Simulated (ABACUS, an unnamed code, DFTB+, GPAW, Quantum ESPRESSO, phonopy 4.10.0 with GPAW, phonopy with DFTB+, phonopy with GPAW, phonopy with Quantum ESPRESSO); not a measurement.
# NaBe (Pm-3m): modes at Γ in several programs

Aim: the zone-centre modes of NaBe (Pm-3m) from the forces on displaced atoms, in more than one program.

Calculated with GPAW 26.7.0; DFT PBE, scalar-relativistic, plane waves, GPAW PAW setups (first level).

The structure was built from a prototype and need not be the compound's stable phase.

## 1. Set-up

The structure is cubic, space group Pm-3m (No. 221). The conventional cell has a = 3.497 Å, b = 3.497 Å, c = 3.497 Å, α = 90.00°, β = 90.00°, γ = 90.00°. Nearest to Be lie 8 Na at 3.03 Å. Nearest to Na lie 8 Be at 3.03 Å. Farther neighbours are not listed.

Structure file:

```cif
data_structure
_symmetry_space_group_name_H-M 'Pm-3m'
_symmetry_Int_Tables_number 221
_cell_length_a 3.4966
_cell_length_b 3.4966
_cell_length_c 3.4966
_cell_angle_alpha 90.000
_cell_angle_beta 90.000
_cell_angle_gamma 90.000
_cell_volume 42.75
loop_
_atom_site_label
_atom_site_type_symbol
_atom_site_symmetry_multiplicity
_atom_site_Wyckoff_symbol
_atom_site_fract_x
_atom_site_fract_y
_atom_site_fract_z
_atom_site_occupancy
Be1 Be 1 a 0.00000 0.00000 0.00000 1
Na1 Na 1 b 0.50000 0.50000 0.50000 1
```

## 2. A first look

A cheap run with smearing and empty bands tells whether the crystal has a gap, which sets the smearing width and the k meshes later on.

This step: DFT PBE, scalar-relativistic, plane waves, PAW; PAW set soft_1 (unnamed code).

input.yaml

```yaml
crystal:
  lattice:
    - [3.49659533, 0.0, 0.0]
    - [0.0, 3.49659533, 0.0]
    - [0.0, 0.0, 3.49659533]
  atoms:
    - { symbol: Be, position: [0.0, 0.0, 0.0] }
    - { symbol: Na, position: [0.5, 0.5, 0.5] }
kpoints:
  mp_grid: { grid: [6, 6, 6] }
hamiltonian:
  xc: pbe
  pseudopotentials: { kind: paw, paw: { folder: soft_1 } }
scf:
  occupations: { method: gaussian, width: 0.1 }
output:
  forces: true
  stress: true
  eigenvalues: true
```

The run is started by

```console
dft run input.yaml --threads 2 --pin off --max-ram 5120MiB --backend cpu --events-out ev --progress --plain --runs-dir out
```

Numbers of over 12 decimals in the logs are rounded to 6 here.

What it wrote:

```text
Engine: dft, x86_64-unknown-linux-gnu
Pseudopotentials: kind: paw
Pseudopotential: Be, paw, valence charge 2, recommended cutoff 420 eV (normal), soft_1/Be.paw
Pseudopotential: Na, paw, valence charge 9, recommended cutoff 420 eV (normal), soft_1/Na.paw
Functional definition: PBE
  parameter kappa = 0.804
  parameter beta = 0.066725
  exchange = pbe_x(kappa = kappa, mu = beta*pi^2/3)
  correlation = pbe_c(beta = beta)
Crystal: 2 atoms, lattice volume = 42.750 Å³
Basis set: ecut = 420 eV, 847 PW (Γ), exchange–correlation on 48×48×48 points (8 copies of the dense FFT grid, shifted against one another)
Bands: 10, of which v1, the nominal top of the filled ones, is band 6 counted from 1 (5 counted from 0)
Symmetry: 48 space group operations
Space group: Pm-3m (ITA 221), of the structure as read, at distance tolerance 3.5e-5 Å
k-points: 20 of 216
Non-local potential: Be, projectors of the file, l = 0: 2, l = 1: 2, l = 2: 1
[...]
E_smearing   = -0.008859  (= −TS)
  E_closure    = -0.000000  (closes the sum)
  Σ components = -1577.202921   (vs F -1577.202921, Δ=0.00e0)
--- Forces (eV/Å), atoms counted from 1 ---
  atom   1  Be     0.00000000     0.00000000     0.00000000
  atom   2  Na    -0.00000000     0.00000000    -0.00000000
  max |Σ_I F_I| component: 6.31e-30 eV/Å
--- Stress (GPa, compression-positive) ---
       -1.723975      -0.000000       0.000000
        0.000000      -1.723975       0.000000
       -0.000000       0.000000      -1.723975
  P = ⅓ Tr σ = -1.7240 GPa (-17.240 kbar)
--- Band table (eV; the first three rows and the last of 20) ---
  k-point 0: bands = ["-49.2006", "-21.1117", "-21.1117", "-21.1117", "-2.7993", "6.4909", "6.4909", "6.4909", "9.3430", "9.3430"]
  k-point 1: bands = ["-49.2002", "-21.1224", "-21.1107", "-21.1107", "-2.4904", "4.5995", "6.6682", "6.6682", "9.6828", "10.8827"]
  k-point 2: bands = ["-49.1993", "-21.1437", "-21.1087", "-21.1087", "-1.5916", "2.1608", "7.0871", "7.0871", "10.7008", "11.9369"]
  k-point 19: bands = ["-49.1956", "-21.1425", "-21.1425", "-21.1425", "3.5863", "3.5863", "3.5863", "3.9462", "7.5748", "7.5748"]
[key lines of the parts left out:]
SCF converged after 6 iterations
Free energy (F): -1577.202921 eV
Fermi energy:    2.558603 eV
```

Run time: 0.33 s. Hardware: 2 threads of AMD EPYC 7R13 (Zen 3), shared host; peak memory 0.28 GiB.

Numbers from this step:

```yaml
pressure: -1.724 GPa
volume_per_atom: 21.38 Å³
gap_on_the_k_mesh: 0 eV
```

No gap opens on this mesh, so smearing is kept; the start stands at -1.7 GPa.

## 3. Relaxing the cell, ABACUS PBE

A level has its own equilibrium cell, which is sought here; levels that aren't relaxed below take the first one's cell. Plane waves with PseudoDojo NC potentials: the basis doesn't move with the atoms and converges with the cutoff.

This step: DFT PBE, scalar-relativistic, plane waves, PseudoDojo norm-conserving pseudopotentials (ABACUS 3.10.1).

relax.py

```python
import os
import numpy as np
from ase.io import read, write
import re
import subprocess
from ase.calculators.calculator import Calculator, all_changes
from ase.data import atomic_masses, atomic_numbers
from ase.units import Bohr, GPa
from ase.constraints import FixSymmetry
from ase.optimize import BFGS
from ase.filters import FrechetCellFilter

INPUT = """INPUT_PARAMETERS
calculation scf
basis_type pw
dft_functional pbe
ecutwfc 92.0
pseudo_dir ../pseudo
smearing_method fd
smearing_sigma 0.00735
scf_thr 1e-10
scf_nmax 200
mixing_type broyden
mixing_beta 0.5
symmetry 1
cal_force 1
cal_stress 1
"""
KPT = "K_POINTS\n0\nGamma\n12 12 12 0 0 0\n"


class Abacus(Calculator):
    implemented_properties = ['energy', 'free_energy', 'forces', 'stress']

    def calculate(self, atoms=None, properties=None, system_changes=all_changes):
        super().calculate(atoms, properties, system_changes)
        a, d = self.atoms, self.directory
        elements = list(dict.fromkeys(a.symbols))
        stru = 'ATOMIC_SPECIES\n' + ''.join(f'{e} {atomic_masses[atomic_numbers[e]]:.4f} {e}.upf\n' for e in elements)
        stru += f'\nLATTICE_CONSTANT\n{1 / Bohr:.10f}\n\nLATTICE_VECTORS\n' + ''.join('%.10f %.10f %.10f\n' % tuple(v) for v in a.cell)
        stru += '\nATOMIC_POSITIONS\nDirect\n'
        for e in elements:
            x = a.get_scaled_positions(wrap=False)[a.symbols == e]
            stru += f'\n{e}\n0.0\n{len(x)}\n' + ''.join('%.10f %.10f %.10f 1 1 1\n' % tuple(v) for v in x)
        os.makedirs(d, exist_ok=True)
        for name, text in (('INPUT', INPUT), ('KPT', KPT), ('STRU', stru)):
            open(f'{d}/{name}', 'w').write(text)
        subprocess.run('abacus > abacus.out', shell=True, cwd=d, check=True)
        log = open(f'{d}/OUT.ABACUS/running_scf.log').read()
        if 'convergence has not been achieved' in log:
            raise RuntimeError('SCF not converged')
        rows = lambda head, n, k: np.array([l.split()[-3:] for l in log.split(head)[-1].split('\n') if len(l.split()) == k and re.search(r'\d\.\d', l)][:n], float)
        self.results['energy'] = self.results['free_energy'] = float(re.findall(r'!FINAL_ETOT_IS\s+(\S+)', log)[-1])
        self.results['forces'] = rows('TOTAL-FORCE (eV/Angstrom)', len(a), 4)
        if 'TOTAL-STRESS' in log:
            self.results['stress'] = -rows('TOTAL-STRESS (KBAR)', 3, 3).flat[[0, 4, 8, 5, 2, 1]] * 0.1 * GPa


def calculator(label):
    return Abacus(directory=label)

atoms = read('POSCAR')
atoms.set_constraint(FixSymmetry(atoms, symprec=1e-3))
atoms.calc = calculator('relax')
opt = BFGS(FrechetCellFilter(atoms), trajectory='relax.traj')
if not opt.run(fmax=0.002, steps=80):
    raise RuntimeError('relaxation not converged')
print('cell', atoms.cell.cellpar().round(4), 'volume per atom', round(atoms.get_volume() / len(atoms), 4))
```

POSCAR

```
Be Na
 1.0000000000000000
     3.4965953299999999    0.0000000000000000    0.0000000000000000
     0.0000000000000000    3.4965953299999999    0.0000000000000000
     0.0000000000000000    0.0000000000000000    3.4965953299999999
 Be  Na 
   1   1
Direct
  0.0000000000000000  0.0000000000000000  0.0000000000000000
  0.5000000000000000  0.5000000000000000  0.5000000000000000
```

The run is started by

```console
OMP_NUM_THREADS=2 python relax.py
```

What it wrote:

```text
Info: Local MPI proc number: 1,OpenMP thread number: 2,Total thread number: 2,Local thread limit: 48
Info: Local MPI proc number: 1,OpenMP thread number: 2,Total thread number: 2,Local thread limit: 48
```

The run was cut off at its time limit.

The time allotted to this level ran out, so this level gives no phonons.

## 4. Displaced cells, GPAW PBE

At the zone centre all cells move alike, so single atoms of the unit cell are moved, by 0.02 Å along the few directions that symmetry leaves unlike. Plane waves don't move with the atoms and converge with the cutoff; the PAW setups add fixed atomic parts. No relaxation ended before, so this is the starting cell.

This step: DFT PBE, scalar-relativistic, plane waves, GPAW PAW setups (GPAW 26.7.0).

forces.py

```python
import os
import numpy as np
from ase.io import read, write
from gpaw import GPAW, PW, FermiDirac
from glob import glob
from ase.parallel import parprint, world

def calculator(label):
    return GPAW(mode=PW(650), xc='PBE', kpts={'size': (12, 12, 12), 'gamma': True}, occupations=FermiDirac(0.1),
                convergence={'forces': 1e-4, 'density': 1e-7}, maxiter=200, txt=label + '.txt')

forces = []
for name in sorted(glob('POSCAR-*')):
    atoms = read(name, format='vasp')
    atoms.calc = calculator(name.replace('POSCAR', 'disp'))
    forces.append(atoms.get_forces())
    parprint(name, 'energy', round(atoms.get_potential_energy(), 6), 'eV  largest force', round(float(abs(forces[-1]).max()), 5), 'eV/A', flush=True)
if world.rank == 0:
    np.save('forces.npy', np.array(forces))
```

POSCAR is that of step 3.

displace.py

```python
import phonopy
from phonopy.interface.calculator import read_crystal_structure, write_supercells_with_displacements

cell, info = read_crystal_structure('POSCAR', interface_mode='vasp')
ph = phonopy.Phonopy(cell, supercell_matrix=[1, 1, 1], primitive_matrix='P')
ph.generate_displacements(distance=0.02)
write_supercells_with_displacements('vasp', ph.supercell, ph.supercells_with_displacements)
ph.save('phonopy_disp.yaml')
print(len(ph.supercells_with_displacements), 'displaced supercells of', len(ph.supercell), 'atoms')
```

The run is started by

```console
python displace.py
mpirun -n 2 gpaw python forces.py
```

What it wrote:

```text
POSCAR-001 energy -3.101324 eV  largest force 0.03154 eV/A
POSCAR-002 energy -3.101324 eV  largest force 0.03157 eV/A
```

Numbers from this step:

- net force left over, by displaced cell: 0, 3.00e-5 eV/Å

The largest force component is 0.032 eV/Å.

## 5. From forces to phonons, GPAW PBE

Forces over shifts give the constants, symmetry fills in the rest, and the drift of the forces is removed so that the acoustic modes vanish at Γ.

phonons.py

```python
import numpy as np
import phonopy

ph = phonopy.load('phonopy_disp.yaml', produce_fc=False, is_nac=False)
f = np.load('forces.npy')
ph.forces = f - f.mean(axis=1, keepdims=True)
ph.produce_force_constants()
ph.symmetrize_force_constants()
ph.run_qpoints([[0, 0, 0]])
print('THz', np.round(ph.qpoints.frequencies[0], 3))
ph.set_irreps([0, 0, 0], degeneracy_tolerance=0.05)
ph.show_irreps()
```

The run is started by

```console
python phonons.py
```

What it wrote:

```text
THz [0.    0.    0.    7.717 7.717 7.717]

-------------------------------
  Irreducible representations
-------------------------------
q-point: [0. 0. 0.]
Point group: m-3m
Point group at q-point: m-3m

Original rotation matrices:

     1         2         3         4         5         6
 --------  --------  --------  --------  --------  --------
  1  0  0  -1  0  0   0 -1  0   0  1  0  -1  0  0   1  0  0
  0  1  0   0 -1  0   1  0  0  -1  0  0   0 -1  0   0  1  0
  0  0  1   0  0 -1   0  0  1   0  0 -1   0  0  1   0  0 -1

     7         8         9        10        11        12
 --------  --------  --------  --------  --------  --------
  0  1  0   0 -1  0   1  0  0  -1  0  0   0 -1  0   0  1  0
 -1  0  0   1  0  0   0 -1  0   0  1  0  -1  0  0   1  0  0
  0  0  1   0  0 -1   0  0 -1   0  0  1   0  0 -1   0  0  1

    13        14        15        16        17        18
 --------  --------  --------  --------  --------  --------
 -1  0  0   1  0  0   0  1  0   0 -1  0   0  0  1   0  0 -1
  0  1  0   0 -1  0   1  0  0  -1  0  0   1  0  0  -1  0  0
  0  0 -1   0  0  1   0  0 -1   0  0  1   0  1  0   0 -1  0

    19        20        21        22        23        24
 --------  --------  --------  --------  --------  --------
  0  0  1   0  0 -1   0  0  1   0  0 -1   0  0  1   0  0 -1
  0 -1  0   0  1  0  -1  0  0   1  0  0   0  1  0   0 -1  0
  1  0  0  -1  0  0   0 -1  0   0  1  0  -1  0  0   1  0  0

    25        26        27        28        29        30
 --------  --------  --------  --------  --------  --------
  0  0 -1   0  0  1   0  0 -1   0  0  1   0  0 -1   0  0  1
  1  0  0  -1  0  0   0 -1  0   0  1  0  -1  0  0   1  0  0
  0 -1  0   0  1  0  -1  0  0   1  0  0   0  1  0   0 -1  0

    31        32        33        34        35        36
 --------  --------  --------  --------  --------  --------
  0  0 -1   0  0  1   0  1  0   0 -1  0   1  0  0  -1  0  0
[...]
37        38        39        40        41        42
 --------  --------  --------  --------  --------  --------
[...]
43        44        45        46        47        48
 --------  --------  --------  --------  --------  --------
[...]
Transformation matrix:

 1.000  0.000  0.000
 0.000  1.000  0.000
 0.000  0.000  1.000

Rotation matrices after transformation matrix:

     E         i        C4        S4       C4^2       sgh
 --------  --------  --------  --------  --------  --------
[...]
C4        S4       C4^2       sgh       C2        sgd
 --------  --------  --------  --------  --------  --------
[...]
C4^2       sgh       C2        sgd       C3        S6
 --------  --------  --------  --------  --------  --------
[...]
C2        sgd       C3        S6        C4        S4
 --------  --------  --------  --------  --------  --------
[...]
C3        S6        C2        sgd       C3        S6
 --------  --------  --------  --------  --------  --------
[...]
C4        S4        C3        S6        C4        S4
 --------  --------  --------  --------  --------  --------
[...]
0  1  0   0 -1  0   0  0  1   0  0 -1   0  0  1   0  0 -1
  1  0  0  -1  0  0   1  0  0  -1  0  0   0 -1  0   0  1  0

    C3        S6        C2        sgd       C3        S6
 --------  --------  --------  --------  --------  --------
  0 -1  0   0  1  0  -1  0  0   1  0  0   0 -1  0   0  1  0
  0  0  1   0  0 -1   0  0  1   0  0 -1   0  0 -1   0  0  1
 -1  0  0   1  0  0   0  1  0   0 -1  0   1  0  0  -1  0  0

    C2        sgd       C3        S6        C4        S4
 --------  --------  --------  --------  --------  --------
 -1  0  0   1  0  0   0  1  0   0 -1  0   1  0  0  -1  0  0
  0  0 -1   0  0  1   0  0 -1   0  0  1   0  0 -1   0  0  1
  0 -1  0   0  1  0  -1  0  0   1  0  0   0  1  0   0 -1  0

Character table:

  1 (  -0.000): T1u
    ( 3,   0.0) ( 3, 180.0) ( 1,   0.0) ( 1, 180.0) ( 1, 180.0) ( 1,   0.0)
    ( 1,   0.0) ( 1, 180.0) ( 1, 180.0) ( 1,   0.0) ( 1, 180.0) ( 1,   0.0)
    ( 1, 180.0) ( 1,   0.0) ( 1, 180.0) ( 1,   0.0) ( 0,   0.0) ( 0,   0.0)
    ( 1, 180.0) ( 1,   0.0) ( 0,   0.0) ( 0,   0.0) ( 1,   0.0) ( 1, 180.0)
    ( 0,   0.0) ( 0,   0.0) ( 1, 180.0) ( 1,   0.0) ( 0,   0.0) ( 0,   0.0)
    ( 1,   0.0) ( 1, 180.0) ( 0,   0.0) ( 0,   0.0) ( 1,   0.0) ( 1, 180.0)
    ( 0,   0.0) ( 0,   0.0) ( 1, 180.0) ( 1,   0.0) ( 0,   0.0) ( 0,   0.0)
    ( 1, 180.0) ( 1,   0.0) ( 0,   0.0) ( 0,   0.0) ( 1,   0.0) ( 1, 180.0)

  4 (   7.717): T1u
    ( 3,   0.0) ( 3, 180.0) ( 1,   0.0) ( 1, 180.0) ( 1, 180.0) ( 1,   0.0)
    ( 1,   0.0) ( 1, 180.0) ( 1, 180.0) ( 1,   0.0) ( 1, 180.0) ( 1,   0.0)
    ( 1, 180.0) ( 1,   0.0) ( 1, 180.0) ( 1,   0.0) ( 0,   0.0) ( 0,   0.0)
    ( 1, 180.0) ( 1,   0.0) ( 0,   0.0) ( 0,   0.0) ( 1,   0.0) ( 1, 180.0)
    ( 0,   0.0) ( 0,   0.0) ( 1, 180.0) ( 1,   0.0) ( 0,   0.0) ( 0,   0.0)
    ( 1,   0.0) ( 1, 180.0) ( 0,   0.0) ( 0,   0.0) ( 1,   0.0) ( 1, 180.0)
    ( 0,   0.0) ( 0,   0.0) ( 1, 180.0) ( 1,   0.0) ( 0,   0.0) ( 0,   0.0)
    ( 1, 180.0) ( 1,   0.0) ( 0,   0.0) ( 0,   0.0) ( 1,   0.0) ( 1, 180.0)
```

Worked out from the results:

```
highest optical zone-centre mode (no LO-TO term) : 257.4 cm⁻¹
lowest optical zone-centre mode                  : 257.4 cm⁻¹
```

No LO-TO term; unit eigenvectors of the mass-weighted matrix. The modes at Γ (shares of kinetic energy by element, %):

| mode | frequency (cm⁻¹) | symmetry | Be % | Na % |
| --- | --- | --- | --- | --- |
| 1 | 0.0 | T1u | 28 | 72 |
| 2 | 0.0 | T1u | 28 | 72 |
| 3 | 0.0 | T1u | 28 | 72 |
| 4 | 257.4 | T1u | 72 | 28 |
| 5 | 257.4 | T1u | 72 | 28 |
| 6 | 257.4 | T1u | 72 | 28 |

Displacements in mode 5 (257.4 cm⁻¹), the largest set to 1:
```
Be1  0.00  0.00  1.00
Na2  0.00  0.00 -0.39
```

The lowest optical mode at Γ lies at 257 cm⁻¹.

## 6. Forces on displaced atoms, Quantum ESPRESSO PBE

Plane waves with GBRV ultrasoft potentials: the basis doesn't move with the atoms and converges with the cutoff. No relaxation ended before, so this is the starting cell.

This step: DFT PBE, plane waves, GBRV ultrasoft pseudopotentials (Quantum ESPRESSO 7.5).

forces.py

```python
import os
import numpy as np
from ase.io import read, write
from ase.calculators.espresso import Espresso, EspressoProfile
from glob import glob

def calculator(label):
    return Espresso(profile=EspressoProfile(command='mpirun -n 2 pw.x -nk 2', pseudo_dir=os.path.abspath('pseudo')), directory=label,
                    pseudopotentials={'Be': 'Be.upf', 'Na': 'Na.upf'}, kpts=(12, 12, 12),
                    input_data=dict(ecutwfc=45.0, ecutrho=270.0, occupations='smearing', smearing='fd', degauss=0.00735, conv_thr=1e-10,
                                    mixing_beta=0.7, electron_maxstep=200, tprnfor=True, tstress=False))

forces = []
for name in sorted(glob('POSCAR-*')):
    atoms = read(name, format='vasp')
    atoms.calc = calculator(name.replace('POSCAR', 'disp'))
    forces.append(atoms.get_forces())
    print(name, 'energy', round(atoms.get_potential_energy(), 6), 'eV  largest force', round(float(abs(forces[-1]).max()), 5), 'eV/A', flush=True)
np.save('forces.npy', np.array(forces))
```

POSCAR is that of step 4.

displace.py is that of step 4.

The run is started by

```console
python displace.py
python forces.py
```

What it wrote:

```text
POSCAR-001 energy -1679.623273 eV  largest force 0.03275 eV/A
POSCAR-002 energy -1679.623297 eV  largest force 0.03176 eV/A
```

The largest force component is 0.033 eV/Å.

(Continued in part 2 of 2.)

[Host names and launcher messages were left out of these logs when they were recorded.]

[Logs are printed without paths, hosts, clocks, repeated set-up lines and the standing remarks that a program may print on its own settings, such as how far it seeks lower states.]

[Hosts, paths, dates, database ids (printed as entryN), source tags and the programs' standing remarks are cut or masked in the printed files.]
